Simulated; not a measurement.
### Work function of Au(111): what the settings cost and change

The cell holds 7 atoms: 7 Au. Cell: a = 2.885 Å, b = 2.885 Å, c = 32.134 Å, α = 90.0°, β = 90.0°, γ = 60.0°. Vacuum lies along c.

```xyz
7
Lattice="2.8850 0.0000 0.0000 1.4425 2.4985 0.0000 0.0000 0.0000 32.1335" Properties=species:S:1:pos:R:3
Au    0.0000    0.0000    9.0000
Au    1.4425    0.8328   11.3556
Au    2.8850    1.6657   13.7112
Au    0.0000    0.0000   16.0668
Au    1.4425    0.8328   18.4224
Au    2.8850    1.6657   20.7779
Au    0.0000    0.0000   23.1335
```

- method: plane-wave DFT, PBE, built-in PAW
- program: unnamed code
- settings of one run: metal Au, face 111, setting cutoff 200 eV
- cost: 13 runs, 26 min in all on 2 threads of Arm Neoverse N1, shared host (the runs of this entry)
- notes: The program’s warnings: cutoff below recommended, vacuum density over bound and xc potential rough in thin density. Against the finest mesh, 24 points along a, the coarser ones are off by +0.31 (3), +0.27 (5) and +0.03 (11) eV. The program marks the value as in doubt in “cutoff 200 eV”. The ladder’s slabs use the tabulated experimental lattice constant (two decimals; a low-temperature value for the alkali metals).
- work function, cutoff 200 eV: 5.619 eV
- work function, cutoff 420 eV: 5.164 eV
- work function, cutoff 600 eV: 5.164 eV
- work function, mesh 24x24: 5.143 eV

The run at the highest cutoff gives 5.16 eV, and the settings tried spread the value from 5.14 to 5.62 eV. Against 600 eV, a cutoff of 200 eV is off by +0.455 eV.

[Logs are printed without paths, hosts, clocks, repeated set-up lines and the standing remarks that a program may print on its own settings, such as how far it seeks lower states.]

[Hosts, paths, dates, database ids (printed as entryN), source tags and the programs' standing remarks are cut or masked in the printed files.]

[Maps of the electrostatic potential energy from the program leave out the sawtooth potential of an applied field or a dipole correction, so their vacuum need not be flat; planar profiles and work functions include it.]
